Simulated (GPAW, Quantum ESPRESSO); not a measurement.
# Core-hole calculation of the Sn K edge in SnO2 (Cassiterite, P4_2/mnm), part 2 of 5

Aim: the Sn K edge of SnO2 (Cassiterite, P4_2/mnm) by two routes, a Lanczos recursion (XSpectra) and a sum over empty bands (GPAW), to see which features are robust.

Quantum ESPRESSO 7.5 and GPAW 26.7.0; core-hole supercells, plane-wave PAW PBE.

So far. Step 2 (Ground state of the crystal (Quantum ESPRESSO)): The mesh shows a gap of 1.25 eV, so the hole is first treated in a charged cell, without the excited electron. Step 3 (Spectrum without a core hole, Sn atom 1 (Quantum …): Main maxima below 30 eV (height): 11.0 eV (1.39). A K edge sees empty p states on the absorber.

## Step 5: The atom with a core hole (Quantum ESPRESSO)

Level of this step: all-electron atom with a core hole and its PAW potential, PBE, scalar-relativistic (Quantum ESPRESSO).

The frozen core must hold the hole, so the absorber gets a data set of its own.

Input file Sn.pbe-dn-kjpaw-1sch.ld1.in:

```
&input
   title='Sn', zed=50., rel=1, iswitch=3, dft='PBE',
   config='1s1 2s2 2p6 3s2 3p6 3d10 4s2 4p6 5s2 5p3 4d10'
/
&inputp
   file_pseudopw='Sn.pbe-dn-kjpaw-1sch.UPF', author='',
   lpaw=.true.,
   pseudotype=3,
   lloc=-1,
   rcloc=1.9,
   which_augfun='PSQ',
   rmatch_augfun_nc=.true.,
   nlcc=.true.,
   new_core_ps=.true.,
   rcore=1.2,
   tm=.true.,
   zval=15,
   lgipaw_reconstruction=.true., use_paw_as_gipaw=.true.
/
6
5S  1  0  2.00  0.00  1.80  2.00  0.0
5S  1  0  0.00  3.00  1.80  2.00  0.0
5P  2  1  3.00  0.00  2.00  2.30  0.0
5P  2  1  0.00  6.00  2.00  2.30  0.0
4D  3  2  10.00  0.00  1.30  1.60  0.0
4D  3  2  0.00  4.50  1.30  1.60  0.0
```

On the command line:

```
> ld1.x < Sn.pbe-dn-kjpaw-1sch.ld1.in > Sn.pbe-dn-kjpaw-1sch.ld1.out
```

What it wrote:

```text
     [... banner and references ...]
PAW data will be used for GIPAW calculation
     --------------------------- All-electron run ----------------------------

     Sn
     scalar relativistic calculation

     atomic number is 50.00
     dft =PBE   lsd =0 sic =0 latt =0  beta=0.20 tr2=1.0E-14
     Exchange-correlation= PBE
                           (   1   4   3   4   0   0   0)
     mesh =1243 r(mesh) = 100.78374 a.u. xmin = -7.00 dx = 0.01250
     1 Ry =  13.60569312 eV, c = 137.03599908

     n l     nl                  e(Ry)          e(Ha)          e(eV)
     1 0     1S 1( 1.00)     -2180.9925     -1090.4963    -29673.9148
     2 0     2S 1( 2.00)      -334.6967      -167.3484     -4553.7811
     2 1     2P 1( 6.00)      -303.7231      -151.8616     -4132.3634
[...]
3 2     3D 1(10.00)       -38.0111       -19.0055      -517.1672
[...]
4 2     4D 1(10.00)        -2.4814        -1.2407       -33.7611

     final scf error:  2.8E-15 reached in  32 iterations

     Etot =  -10198.979280 Ry,   -5099.489640 Ha, -138764.182253 eV

     Ekin =   10573.698347 Ry,    5286.849173 Ha,  143862.494880 eV
     Encl =  -25157.614956 Ry,  -12578.807478 Ha, -342286.788793 eV
     Eh   =    4681.399353 Ry,    2340.699676 Ha,   63693.682983 eV
     Exc  =    -296.462024 Ry,    -148.231012 Ha,   -4033.571323 eV

     normalization and overlap integrals

     s(1S/1S) =  1.000000  <r> =   0.0289  <r2> =    0.0011  r(max) =   0.0188
     s(1S/2S) = -0.013492
     s(1S/3S) = -0.005665
     s(1S/4S) = -0.002541
[...]
s(2S/2S) =  1.000000  <r> =   0.1237  <r2> =    0.0180  r(max) =   0.1041
[...]
s(2P/2P) =  1.000000  <r> =   0.1074  <r2> =    0.0141  r(max) =   0.0832
[...]
Encl =  -25157.614956 Ry,  -12578.807478 Ha, -342286.788793 eV
     Eh   =    4681.399353 Ry,    2340.699676 Ha,   63693.682983 eV
     Exc  =    -296.462024 Ry,    -148.231012 Ha,   -4033.571323 eV

     normalization and overlap integrals

[...]
s(3S/5S) = -0.000332
[...]
s(3P/5P) = -0.000223
     s(3D/3D) =  1.000000  <r> =   0.3052  <r2> =    0.1104  r(max) =   0.2436
     s(3D/4D) = -0.000573
     s(4S/4S) =  1.000000  <r> =   0.7959  <r2> =    0.7164  r(max) =   0.7229
     s(4S/5S) = -0.000207
     s(4P/4P) =  1.000000  <r> =   0.8532  <r2> =    0.8309  r(max) =   0.7599
     s(4P/5P) = -0.000138
     s(5S/5S) =  1.000000  <r> =   2.2435  <r2> =    5.7341  r(max) =   1.9165
     s(5P/5P) =  1.000000  <r> =   2.9180  <r2> =    9.9268  r(max) =   2.3408
     s(4D/4D) =  1.000000  <r> =   1.0285  <r2> =    1.2503  r(max) =   0.8504

     ------------------------ End of All-electron run ------------------------

     ---------------------- Testing the pseudopotential ----------------------

     Sn
     scalar relativistic calculation

     atomic number is 50.00   valence charge is 15.00
     dft = SLA  PW   PBX  PBC   lsd =0 sic =0 latt =0  beta=0.20 tr2=1.0E-14
     mesh =1243 r(mesh) = 100.78374 xmin = -7.00 dx = 0.01250

     n l     nl             e AE (Ry)        e PS (Ry)    De AE-PS (Ry)
     1 0     5S   1( 2.00)       -0.92874       -0.92875        0.00000
     2 1     5P   1( 3.00)       -0.35640       -0.35640        0.00000
     3 2     4D   1(10.00)       -2.48140       -2.48140        0.00000

     eps = 5.6E-15  iter =  3

     Etot =  -10198.979280 Ry,   -5099.489640 Ha, -138764.182253 eV
     Etotps =  -431.942062 Ry,    -215.971031 Ha,   -5876.871145 eV

     Ekin =     295.005785 Ry,     147.502892 Ha,    4013.758174 eV
     Encl =    -570.925597 Ry,    -285.462799 Ha,   -7767.838470 eV
     Ehrt =     140.439769 Ry,      70.219885 Ha,    1910.780405 eV
     Ecxc =    -296.462019 Ry,    -148.231010 Ha,   -4033.571253 eV
     (Ecc =     -24.064214 Ry,     -12.032107 Ha,    -327.410309 eV)

     ---------------------- End of pseudopotential test ----------------------
```

Run time: 1.5 s. Hardware: 1 MPI rank of Intel Xeon at 2.50GHz (Skylake/Cascade Lake), shared host; peak memory 0.13 GiB.

Removing the core electron and adding it to the valence shell costs the free atom 29326.1 eV.

## Step 6: Supercell with FCH, Sn atom 1 (Quantum ESPRESSO)

The holes are 5.7 Å apart. The excited electron is left out and a uniform background balances the charge.

Input file scf.in:

```
&control
   calculation='scf', prefix='x', pseudo_dir='../pp', outdir='tmp', tprnfor=.true.
/
&system
   ibrav=0, nat=12, ntyp=3, nbnd=56
   ecutwfc=48, ecutrho=360
   occupations='fixed'
   tot_charge=1
/
&electrons
   conv_thr=1.2e-07, electron_maxstep=120
   mixing_beta=0.5
/
ATOMIC_SPECIES
Sn0 1.0 Sn.pbe-dn-kjpaw-1sch.UPF
Sn 1.0 Sn.pbe-dn-kjpaw.UPF
O 1.0 O.pbe-n-kjpaw.UPF
CELL_PARAMETERS angstrom
  4.73800000 0.00000000 3.18650000
  0.00000000 4.73800000 3.18650000
  0.00000000 -4.73800000 3.18650000
ATOMIC_POSITIONS crystal
Sn0  0.50000000 0.25000000 0.75000000
Sn   0.50000000 0.75000000 0.25000000
Sn   0.00000000 0.00000000 0.00000000
Sn   0.00000000 0.50000000 0.50000000
O    0.80710000 0.94290000 0.75000000
O    0.80710000 0.44290000 0.25000000
O    0.69290000 0.00000000 0.30710000
O    0.69290000 0.50000000 0.80710000
O    0.19290000 0.55710000 0.75000000
O    0.19290000 0.05710000 0.25000000
O    0.30710000 0.00000000 0.69290000
O    0.30710000 0.50000000 0.19290000
K_POINTS automatic
4 4 4 0 0 0
```

On the command line:

```
> OMP_NUM_THREADS=1 mpirun --oversubscribe --bind-to none -np 4 pw.x -nk 4 -in scf.in > scf.out
```

What it wrote:

```text
     [... banner and references ...]
[banner, memory and clock lines left out]
using ibrav=0 with symmetry is DISCOURAGED, use correct ibrav instead

     G-vector sticks info

     bravais-lattice index     =            0
     lattice parameter (alat)  =      10.7901  a.u.
     unit-cell volume          =     965.4519 (a.u.)^3
     number of atoms/cell      =           12
     number of atomic types    =            3
     number of electrons       =       104.00
     number of Kohn-Sham states=           56
     kinetic-energy cutoff     =      48.0000  Ry
     charge density cutoff     =     360.0000  Ry
     scf convergence threshold =      1.2E-07
     mixing beta               =       0.5000
     number of iterations used =            8  plain     mixing
     Exchange-correlation= SLA  PW   PBX  PBC
                           (   1   4   3   4   0   0   0)

     celldm(1)=  10.790059  celldm(2)=   0.000000  celldm(3)=   0.000000
     celldm(4)=   0.000000  celldm(5)=   0.000000  celldm(6)=   0.000000

     crystal axes: (cart. coord. in units of alat)
               a(1) = (   0.829794   0.000000   0.558070 )
               a(2) = (   0.000000   0.829794   0.558070 )
               a(3) = (   0.000000  -0.829794   0.558070 )

     reciprocal axes: (cart. coord. in units 2 pi/alat)
               b(1) = (  1.205119  0.000000 -0.000000 )
               b(2) = ( -0.602559  0.602559  0.895944 )
               b(3) = ( -0.602559 -0.602559  0.895944 )

     PseudoPot. #1 for Sn:     Pseudo is Projector augmented-wave + core cor, Zval = 15.0

     PseudoPot. #2 for Sn:     Pseudo is Projector augmented-wave + core cor, Zval = 14.0

     ../pp/O.pbe-n-kjpaw.UPF
[...]
iteration # 14     ecut=    48.00 Ry     beta= 0.50
     Davidson diagonalization with overlap
     ethr =  1.40E-09,  avg # of iterations =  5.2

     End of self-consistent calculation

          k = 0.0000 0.0000 0.0000 (  5369 PWs)   bands (ev):

   -19.5262 -19.5201 -19.4310 -19.4050 -19.3816 -11.0610 -11.0083 -10.6335
   -10.5502 -10.4638 -10.1445 -10.1304 -10.0874 -10.0391 -10.0012  -9.9638
    -9.9321  -9.9061  -9.9057  -9.9047  -9.3663  -7.6172  -7.5742  -7.5394
    -7.4164  -6.4668  -5.8221  -5.8209   0.3676   1.7020   1.8280   4.2713
     4.7580   5.2268   5.5627   5.6339   6.5962   6.7433   6.9028   7.0118
     7.1407   7.7020   7.7563   8.1127   8.5098   8.5730   8.7682   8.7803
     8.9076   8.9411   9.1711   9.7716  10.3001  13.8037  14.5260  15.6612

     [... bands of 17 further k-points ...]

     highest occupied, lowest unoccupied level (ev):     9.7716   10.3001

!    total energy              =   -2092.70839348 Ry
     total all-electron energy =    -48468.404100 Ry
     estimated scf accuracy    <       0.00000002 Ry

     The total energy is the sum of the following terms:
     one-electron contribution =    -258.03481526 Ry
     hartree contribution      =     215.28052718 Ry
     xc contribution           =    -254.72652213 Ry
     ewald contribution        =    -629.56787522 Ry
     one-center paw contrib.   =   -1165.65970804 Ry

     convergence has been achieved in  14 iterations

     Forces acting on atoms (cartesian axes, Ry/au):

     atom    1 type  1   force =     0.00000000    0.00000000    0.00000000
     atom    2 type  2   force =     0.00000000   -0.00000000   -0.00000000
     atom    3 type  2   force =     0.00000000    0.00000000    0.04157797
[...]
atom   11 type  3   force =     0.01206068    0.01206068    0.03820831
     atom   12 type  3   force =     0.01206068    0.01206068   -0.03820831

     Total force =     0.122642     Total SCF correction =     0.000191

     XML data file, charge density, pseudopotentials, collected wavefunctions
```

It took 3.3 min on 4 MPI ranks; peak memory 0.25 GiB.

Energy with the hole: -659446.232 eV, cores included.

## Step 7: Spectrum with FCH, Sn atom 1 (Quantum ESPRESSO)

The Lanczos recursion gives the spectrum without computing empty bands; each polarisation needs a run of its own on the full k mesh. xe0 is set between filled and empty states, and states below it are cut. The file of filecore holds the core orbital, taken from the hole-free data set.

Input file xspectra.in:

```
&input_xspectra
   calculation='xanes_dipole', edge='K'
   prefix='x', outdir='tmp', xiabs=1, xe0=10.0358
   xonly_plot=.false., x_save_file='xanes.sav'
   xniter=3000, xcheck_conv=20, xerror=0.005
   xcoordcrys=.false., xepsilon(1)=1, xepsilon(2)=0, xepsilon(3)=0
/
&plot
   xnepoint=501, xemin=-10, xemax=70, terminator=.true., cut_occ_states=.true.
   xgamma=0.4
/
&pseudos
   filecore='../Sn.wfc'
/
&cut_occ
   cut_desmooth=0.1, cut_stepl=0.05, cut_stepu=0.05, cut_ierror=1e-5
/
4 4 4 0 0 0
```

xspectra_1.in, as its differences from xspectra.in of step 7:

```diff
@@ -5,3 +5,3 @@
    xniter=3000, xcheck_conv=20, xerror=0.005
-   xcoordcrys=.false., xepsilon(1)=1, xepsilon(2)=0, xepsilon(3)=0
+   xcoordcrys=.false., xepsilon(1)=0, xepsilon(2)=0, xepsilon(3)=1
 /
```

On the command line:

```
> OMP_NUM_THREADS=1 mpirun --oversubscribe --bind-to none -np 4 xspectra.x -nk 4 -in xspectra.in > xspectra.out
```

What it wrote:

```text
     [... banner and references ...]
Reading input_file

     calculation: xanes_dipole

     xepsilon  [cartesian coordinates]:   1.000000   0.000000   0.000000

     xonly_plot: FALSE
        => complete calculation: Lanczos + spectrum plot

     filecore (core-wavefunction file): ../Sn.wfc

     main plot parameters:
        cut_occ_states: TRUE
        gamma_mode:  constant
        -> using xgamma [eV]:  0.40
        xemin [eV]: -10.00
        xemax [eV]:  70.00
        xnepoint:  501
        xe0 [eV]:  10.035800 (energy zero read in input file)

     WARNING: variable ef_r is obsolete

                      Reading SCF save directory: x.save

     tmp/x.save/

     Exchange-correlation= PBE
                           (   1   4   3   4   0   0   0)

     G-vector sticks info

                           Getting the Fermi energy

     From SCF save directory:
        ehomo [eV]:    9.7716 (highest occupied level)
        elumo [eV]:   10.3001 (lowest occupied level)
        ef    [eV]:    9.7716

     -> ef (in eV) will be written in x_save_file

                           Energy zero of the spectrum

     -> ef will NOT be used as energy zero of the spectrum
       (because xe0 read in input file)

     G-vector sticks info

     bravais-lattice index     =            0
     lattice parameter (alat)  =      10.7901  a.u.
     unit-cell volume          =     965.4519 (a.u.)^3
     number of atoms/cell      =           12
     number of atomic types    =            3
     number of electrons       =       104.00
     number of Kohn-Sham states=           56
     kinetic-energy cutoff     =      48.0000  Ry
     charge density cutoff     =     360.0000  Ry
     Exchange-correlation= PBE
                           (   1   4   3   4   0   0   0)

     celldm(1)=  10.790059  celldm(2)=   0.000000  celldm(3)=   0.000000
     celldm(4)=   0.000000  celldm(5)=   0.000000  celldm(6)=   0.000000

     crystal axes: (cart. coord. in units of alat)
               a(1) = (   0.829794   0.000000   0.558070 )
               a(2) = (   0.000000   0.829794   0.558070 )
               a(3) = (   0.000000  -0.829794   0.558070 )

     reciprocal axes: (cart. coord. in units 2 pi/alat)
               b(1) = (  1.205119  0.000000 -0.000000 )
               b(2) = ( -0.602559  0.602559  0.895944 )
               b(3) = ( -0.602559 -0.602559  0.895944 )

     PseudoPot. #1 for Sn:     Pseudo is Projector augmented-wave + core cor, Zval = 15.0

     PseudoPot. #2 for Sn:     Pseudo is Projector augmented-wave + core cor, Zval = 14.0

     ../pp/O.pbe-n-kjpaw.UPF
     Pseudo is Projector augmented-wave + core cor, Zval =  6.0
     Shape of augmentation charge: PSQ
     Using radial grid of 1095 points,  4 beta functions with:
                l(1) =   0
                l(2) =   0
                l(3) =   1
                l(4) =   1
     Q(r) pseudized with 0 coefficients

     atomic species   valence    mass     pseudopotential
     Sn0              15.00     1.00000     Sn( 1.00)
     Sn               14.00     1.00000     Sn( 1.00)
     O                 6.00     1.00000     O ( 1.00)

      8 Sym. Ops., with inversion, found

   Cartesian axes

     site n.     atom                  positions (alat units)
         1        Sn0    tau(   1) = (   0.4148968  -0.4148968   0.8371055  )
         2        Sn     tau(   2) = (   0.4148968   0.4148968   0.8371055  )
         3        Sn     tau(   3) = (   0.0000000   0.0000000   0.0000000  )
         4        Sn     tau(   4) = (   0.0000000   0.0000000   0.5580704  )
         5        O      tau(   5) = (   0.6697264   0.1600672   1.3951759  )
         6        O      tau(   6) = (   0.6697264   0.1600672   0.8371055  )
         7        O      tau(   7) = (   0.5749640  -0.2548296   0.5580704  )
         8        O      tau(   8) = (   0.5749640  -0.2548296   1.1161407  )
         9        O      tau(   9) = (   0.1600672  -0.1600672   0.8371055  )
        10        O      tau(  10) = (   0.1600672  -0.1600672   0.2790352  )
[...]
k(    4) = (  -0.4519196  -0.4519196   0.6719583), wk =   0.0312500
        k(    5) = (  -0.1506399   0.1506399   0.2239861), wk =   0.0312500
[...]
k(   62) = (   0.3012797   0.3012797   0.8959444), wk =   0.0312500
        k(   63) = (   0.1506399   0.1506399   1.1199305), wk =   0.0312500
        k(   64) = (   0.0000000   0.0000000   1.3439165), wk =   0.0312500

     Dense  grid:   111317 G-vectors     FFT dimensions: (  72,  72,  72)

     Smooth grid:    43363 G-vectors     FFT dimensions: (  48,  48,  48)

     The potential is recalculated from file :
     tmp/x.save/charge-density

     Starting wfcs are   68 atomic wfcs
     Checking if some PAW data can be deallocated...

               Reading core wavefunction file for the absorbing atom

     ../Sn.wfc successfully read

                              Attributing the PAW radii
                     for the absorbing atom [units: Bohr radius]

        PAW proj 1: r_paw(l= 0)= 3.00  (1.5*r_cut)
        PAW proj 2: r_paw(l= 0)= 3.00  (1.5*r_cut)
        PAW proj 3: r_paw(l= 1)= 3.45  (1.5*r_cut)
        PAW proj 4: r_paw(l= 1)= 3.45  (1.5*r_cut)
        PAW proj 5: r_paw(l= 2)= 2.40  (1.5*r_cut)
        PAW proj 6: r_paw(l= 2)= 2.40  (1.5*r_cut)

        NB: The calculation will not necessary use all these r_paw values.
            - For a edge in the electric-dipole approximation,
              only the r_paw(l=1) values are used.
            - For a K edge in the electric-quadrupole approximation,
              only the r_paw(l=2) values are used.

            - For a L2 or L3 edge in the electric-quadrupole approximation,

              all projectors (s, p and d) are used.

                          Starting XANES calculation
                     in the electric dipole approximation

     Method of calculation based on the Lanczos recursion algorithm
        - STEP 1: Construction of a kpoint-dependent Lanczos basis,
          in which the Hamiltonian is tridiagonal (each 'iter'
          corresponds to the calculation of one more Lanczos vector)
        - STEP 2: Calculation of the cross-section as a continued fraction
          averaged over the k-points.

     ... Begin STEP 1 ...

        Radial transition matrix element(s) used in the calculation of the
        initial vector of the Lanczos basis (|tilde{phi}_abs> normalized)
        | For PAW proj. (l=1) #1: radial matrix element =   0.001143307
        | For PAW proj. (l=1) #2: radial matrix element =   0.002110185

NB: the    16 k-point are not all listed below because npool=  4
        |-------------------------------------------------------------
        ! k-point #     1:  ( 0.0000,  0.0000,  0.0000),  0.0312,   1
        |-------------------------------------------------------------
 okvan= T
        |   Norm of the initial Lanczos vector: 0.15574140E-02
        |   Estimated error at iter     20:   1.00665142
        |   Estimated error at iter     40:   0.28806752
        |   Estimated error at iter     60:   0.36174769
        |   Estimated error at iter     80:   0.27132017
        |   Estimated error at iter    100:   0.25722469
[...]
!   => CONVERGED at iter    400 with error=  0.00214080
        |-------------------------------------------------------------
        ! k-point #     2:  (-0.1506, -0.1506,  0.2240),  0.0312,   1
        |-------------------------------------------------------------
 okvan= T
        |   Norm of the initial Lanczos vector: 0.15574140E-02
[...]
!   => CONVERGED at iter    640 with error=  0.00434631
        |-------------------------------------------------------------
     [... 13 further k-points ...]
        ! k-point #    16:  (-0.9038,  0.0000,  1.3439),  0.0312,   1
        |-------------------------------------------------------------
 okvan= T
        |   Norm of the initial Lanczos vector: 0.15574129E-02
[...]
|   Estimated error at iter    560:   0.01522387
        |   Estimated error at iter    580:   0.01043364
        |   Estimated error at iter    600:   0.00652457
        !   => CONVERGED at iter    620 with error=  0.00429686

     Results of STEP 1 successfully written in x_save_file
     x_save_file name:
     ->  xanes.sav
     x_save_file version:  2

     ... End STEP 1 ...

     ... Begin STEP 2 ...

     The spectrum is calculated using the following parameters:
        xe0 [eV]:   10.0358
        the occupied states are elimintate from the spectrum
        xemin [eV]: -10.00
        xemax [eV]:  70.00
        xnepoint:  501
        constant broadening parameter [eV]:    0.400
        Core level energy [eV]: -0.2920E+05
         (from electron binding energy of neutral atoms in X-ray data booklet)

     Cross-section successfully written in xanes.dat

     ... End STEP 2 ...

                                END JOB XSpectra
```

Run time: 5.1 min. Hardware: 4 MPI ranks; peak memory 0.19 GiB; 19 min of CPU time.

The Sn K spectrum, Sn atom 1, full core hole (charged cell) (energy from the lowest empty level; intensity scaled to a mean of 1 over the first 20 eV; folded afterwards to Lorentzian half width 4.25 eV; the points at xe0, where the cut of filled states can leave a spike, are interpolated; polarised curves are means over the symmetry-equivalent atoms):

| E (eV) | isotropic | ε ⊥ c | ε ∥ c |
| --- | --- | --- | --- |
| -2.0 | 0.28 | 0.30 | 0.26 |
| -1.0 | 0.33 | 0.35 | 0.30 |
| 0.0 | 0.40 | 0.42 | 0.36 |
| 1.0 | 0.48 | 0.50 | 0.43 |
| 2.0 | 0.58 | 0.61 | 0.52 |
| 3.0 | 0.71 | 0.75 | 0.63 |
| 4.0 | 0.86 | 0.91 | 0.76 |
| 5.0 | 1.03 | 1.08 | 0.91 |
| 6.0 | 1.18 | 1.23 | 1.09 |
| 7.0 | 1.31 | 1.33 | 1.26 |
| 8.0 | 1.38 | 1.37 | 1.41 |
| 9.0 | 1.40 | 1.35 | 1.50 |
| 10.0 | 1.36 | 1.28 | 1.51 |
| 11.0 | 1.28 | 1.20 | 1.45 |
| 12.0 | 1.19 | 1.11 | 1.34 |
| 13.0 | 1.10 | 1.04 | 1.22 |
| 14.0 | 1.02 | 0.98 | 1.11 |
| 15.0 | 0.96 | 0.93 | 1.03 |
| 16.0 | 0.92 | 0.90 | 0.96 |
| 17.0 | 0.89 | 0.87 | 0.92 |
| 18.0 | 0.86 | 0.85 | 0.89 |
| 19.0 | 0.84 | 0.83 | 0.86 |
| 20.0 | 0.82 | 0.81 | 0.83 |
| 21.0 | 0.80 | 0.79 | 0.81 |
| 22.0 | 0.79 | 0.78 | 0.79 |
| 23.0 | 0.78 | 0.78 | 0.77 |
| 24.0 | 0.78 | 0.79 | 0.76 |
| 25.0 | 0.78 | 0.80 | 0.75 |
| 26.0 | 0.78 | 0.80 | 0.75 |
| 27.0 | 0.78 | 0.80 | 0.74 |
| 28.0 | 0.77 | 0.79 | 0.72 |
| 29.0 | 0.75 | 0.77 | 0.70 |
| 30.0 | 0.72 | 0.75 | 0.67 |
| 31.0 | 0.70 | 0.74 | 0.64 |
| 32.0 | 0.68 | 0.72 | 0.62 |

Main maxima below 30 eV (height): 8.8 eV (1.40). 

(Part 2 of 5 ends here.)

[Banner, clock and machine lines of the logs are left out without a mark of their own.]

[Logs are printed without paths, hosts, clocks, repeated set-up lines and the standing remarks that a program may print on its own settings, such as how far it seeks lower states.]

[Hosts, paths, dates, database ids (printed as entryN), source tags and the programs' standing remarks are cut or masked in the printed files.]

[Lists of maxima count a maximum above −3 eV only where it reaches 4 % of the highest in the window and stands out from its surroundings by 2 % of it (1.5 % where it reaches 55 %); shoulders and weaker maxima are passed over, and of the rest the first, up to two pre-edge ones and the few strongest are named.]
